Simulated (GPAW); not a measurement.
Consider TaN (rock-salt (TiN)1-x(TaN)x, x = 1, Fm-3m).

```xyz
16
Lattice="0.0000 4.3400 4.3400 4.3400 0.0000 4.3400 4.3400 4.3400 0.0000" Properties=species:S:1:pos:R:3 pbc="T T T"
Ta    0.0000    0.0000    0.0000
N     2.1700    4.3400    4.3400
Ta    2.1700    2.1700    0.0000
N     4.3400    6.5100    4.3400
Ta    2.1700    0.0000    2.1700
N     4.3400    4.3400    6.5100
Ta    4.3400    2.1700    2.1700
N     6.5100    6.5100    6.5100
Ta    0.0000    2.1700    2.1700
N     2.1700    2.1700    2.1700
Ta    2.1700    4.3400    2.1700
N     4.3400    4.3400    2.1700
Ta    2.1700    2.1700    4.3400
N     4.3400    2.1700    4.3400
Ta    4.3400    4.3400    4.3400
N     6.5100    4.3400    4.3400
```

Absorber: atom 2, with 6 Ta at 2.17 Å (octahedral). Method: GPAW, PBE, excited-electron core hole (neutral cell), 16-atom cell with 6.1 Å between holes, 6×6×6 k points, dipole transitions, Gaussian full width 0.9 eV up to 4 eV, rising linearly to 3.5 eV at 25 eV, without spin-orbit coupling.

What does the N K edge look like?

Main maxima up to 24 eV above the zero (height): 1.5 eV (2.39), 3.9 eV (1.29), 6.5 eV (2.22), 10.2 eV (1.19) and 15.4 eV (0.54). A K edge sees empty p states; the first features are N p mixed into the empty d states of the Ta neighbours, and the broad ones above probably into the cations' higher empty bands. The total-energy difference is 406.68 eV. One term is added: -7.82 eV, since the hole is spin-paired here and a spin-polarised one costs that much less in the free atom (computed apart). The photon energy is then 398.86 eV. The functional leaves an error of a few eV in such absolute values.

The N K spectrum (energy from the lowest empty level; intensity scaled to a mean of 1 over the first 20 eV):

| E (eV) | intensity |
| --- | --- |
| -2.0 | 0.00 |
| -1.5 | 0.00 |
| -1.0 | 0.00 |
| -0.5 | 0.06 |
| 0.0 | 0.51 |
| 0.5 | 1.42 |
| 1.0 | 2.03 |
| 1.5 | 2.39 |
| 2.0 | 1.94 |
| 2.5 | 1.24 |
| 3.0 | 1.06 |
| 3.5 | 1.18 |
| 4.0 | 1.28 |
| 4.5 | 1.22 |
| 5.0 | 1.46 |
| 5.5 | 1.60 |
| 6.0 | 1.96 |
| 6.5 | 2.22 |
| 7.0 | 1.97 |
| 7.5 | 1.66 |
| 8.0 | 1.55 |
| 8.5 | 1.31 |
| 9.0 | 1.03 |
| 9.5 | 1.05 |
| 10.0 | 1.18 |
| 10.5 | 1.15 |
| 11.0 | 0.93 |
| 11.5 | 0.67 |
| 12.0 | 0.50 |
| 12.5 | 0.44 |
| 13.0 | 0.44 |
| 13.5 | 0.45 |
| 14.0 | 0.46 |
| 14.5 | 0.49 |
| 15.0 | 0.52 |
| 15.5 | 0.54 |
| 16.0 | 0.49 |
| 16.5 | 0.39 |
| 17.0 | 0.27 |
| 17.5 | 0.18 |
| 18.0 | 0.14 |
| 18.5 | 0.15 |
| 19.0 | 0.20 |
| 19.5 | 0.27 |
| 20.0 | 0.34 |
| 20.5 | 0.39 |
| 21.0 | 0.42 |
| 21.5 | 0.44 |
| 22.0 | 0.46 |
| 22.5 | 0.51 |
| 23.0 | 0.57 |
| 23.5 | 0.65 |
| 24.0 | 0.74 |
| 24.5 | 0.81 |
| 25.0 | 0.88 |
| 25.5 | 0.96 |
| 26.0 | 1.05 |
| 26.5 | 1.18 |
| 27.0 | 1.31 |
| 27.5 | 1.44 |
| 28.0 | 1.52 |
| 28.5 | 1.53 |
| 29.0 | 1.45 |
| 29.5 | 1.31 |

The holes are only 6.1 Å apart, so the shape is probably not converged with cell size; no larger cell was run here.

Measured cost of the runs behind these results (GPAW, PBE, TaN, 16 atoms, k-mesh 5×5×5, cutoff 500 eV), all on 4 MPI ranks of AMD EPYC 9R14 (Zen 4), shared host:

| run | spectrum's k-mesh | empty bands | core hole | wall time |
| --- | --- | --- | --- | --- |
| SCF | – | – | – | 44 s |
| core-level spectrum | 6×6×6 | 126 | XCH | 1.9 min |

[Banner, clock and machine lines of the logs are left out without a mark of their own.]

[Logs are printed without paths, hosts, clocks, repeated set-up lines and the standing remarks that a program may print on its own settings, such as how far it seeks lower states.]

[Hosts, paths, dates, database ids (printed as entryN), source tags and the programs' standing remarks are cut or masked in the printed files.]

[Lists of maxima count a maximum above −3 eV only where it reaches 4 % of the highest in the window and stands out from its surroundings by 2 % of it (1.5 % where it reaches 55 %); shoulders and weaker maxima are passed over, and of the rest the first, up to two pre-edge ones and the few strongest are named.]
